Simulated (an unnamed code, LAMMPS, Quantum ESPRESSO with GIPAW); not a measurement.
# What 17O NMR sees in a model fluorophosphate glass

The model is a fluorophosphate glass of 30 atoms, P4AlCa4F11O10, relaxed by DFT.

```xyz
30
Lattice="6.9597 0.3094 -0.2638 0.3094 7.2467 0.7388 -0.2638 0.7388 8.3197" Properties=species:S:1:pos:R:3 pbc="T T T"
P     5.1167    5.4400    6.3960
P     2.2621    6.3356    5.9830
P     1.0989    1.6784    6.5620
P     0.3847    4.1744    5.0496
Al    4.1622    2.4933    6.1022
Ca    4.3574    7.4993    2.1170
Ca    3.3583    3.8342    2.3188
Ca    0.2589    1.8361    1.6888
Ca    0.3179    5.5998    1.3222
F    -0.3052    7.1061    2.8327
F     2.0347    6.5098    4.4176
F     2.4453    1.6199    2.2227
F     7.9773    4.6883    8.9842
F     4.8549    0.8641   -0.6876
F     5.0144    2.4682    1.7115
F     4.9781    1.4119    5.0785
F     3.5897    3.4430    4.6233
F     5.1383    5.3400    1.8618
F     2.5460    5.9631    1.9441
F     2.4811    6.1989    7.5741
O     1.3882    4.9618    6.0244
O     0.4124    1.2727    7.8163
O     5.9552    5.2159    4.9830
O     3.8467    6.1977    5.7063
O     0.1705    2.7878    5.8071
O     2.4545    2.2937    6.6756
O     1.1757    0.5106    5.4347
O     4.7011    4.0683    6.8837
O     5.8981    6.2780    7.3198
O     0.7552    4.0151    3.6298
```

Atoms are numbered through the whole cell, in this order.

```csv
atom,surroundings,further,mean bond (Å),bridge angle (°)
O21,bridging P-O-P,-,1.617,137
O22,non-bridging P-O,near 2 Ca,1.486,-
O23,bridging P-O-P,-,1.620,128
O24,bridging P-O-P,-,1.623,137
O25,bridging P-O-P,-,1.613,137
O26,bridging Al-O-P,-,1.653,151
O27,bridging P-O-P,-,1.628,137
O28,bridging Al-O-P,-,1.677,136
O29,non-bridging P-O,near 1 Ca,1.472,-
O30,non-bridging P-O,near 3 Ca,1.476,-
```

Estimate the calculated NMR parameters of the sites listed (PBE; shieldings by GIPAW, field gradients by a separate PAW run).

σ_iso holds no macroscopic shape term. C_Q is for 17O.

```csv
atom,σ_iso (ppm),span (ppm),C_Q (MHz),η_Q
O21,112.0,120.7,-9.75,0.17
O22,141.0,91.8,-5.69,0.26
O23,112.3,91.3,-8.73,0.50
O24,108.3,135.2,-9.86,0.30
O25,120.9,105.6,-9.41,0.28
O26,162.6,92.3,-6.44,0.22
O27,102.4,140.7,-9.79,0.23
O28,160.8,96.8,-6.44,0.18
O29,132.9,98.5,-5.58,0.20
O30,148.6,92.6,-5.50,0.03
```

Non-bridging oxygens have smaller couplings than bridging ones (mean P_Q 5.6 against 8.7 MHz), as their bonds to the modifiers are more ionic. Over the 5 sites of class bridging P-O-P, σ_iso falls with the mean bond length, by 11 ppm for each 0.01 Å (correlation -0.96; few points, so a rough guide). The shares of structural units belong to this one small cell, cooled at 100 K/ps, and are not those of a real glass. In tests on four oxide crystals this set-up gave field gradients 4 to 9 % above those of a second PAW code at oxygen, and 6 % below at Al in corundum. Semilocal functionals place the empty d states of Ca too low, which deshields neighbouring O and F too much. The k mesh (2×2×2, shifted) is coarse and was not converged for this cell. The reference line of 17O has a scatter of 5.0 ppm.

Measured cost of this study's runs, whether or not they are used above (PBE, Ca4AlP4O10F11, 30 atoms, k-mesh 2×2×2), on shared hosts:

| program | run | cutoff | hardware | wall time |
| --- | --- | --- | --- | --- |
| unnamed code | SCF and fields at the nuclei | 420 eV | 8 threads of AMD EPYC 9B45 (Zen 5) | 3 s |

Each time is that of one step. Some steps read the files of earlier runs, which need not all be listed here.

[Logs are printed without paths, hosts, clocks, repeated set-up lines and the standing remarks that a program may print on its own settings, such as how far it seeks lower states.]

[Hosts, paths, dates, database ids (printed as entryN), source tags and the programs' standing remarks are cut or masked in the printed files.]

[Where a shifted k mesh is named, it is that of the shielding runs; field gradients and relaxations by the unnamed code can have run on the unshifted mesh.]

[This study's Quantum ESPRESSO runs used a patched development version (8.0dev).]
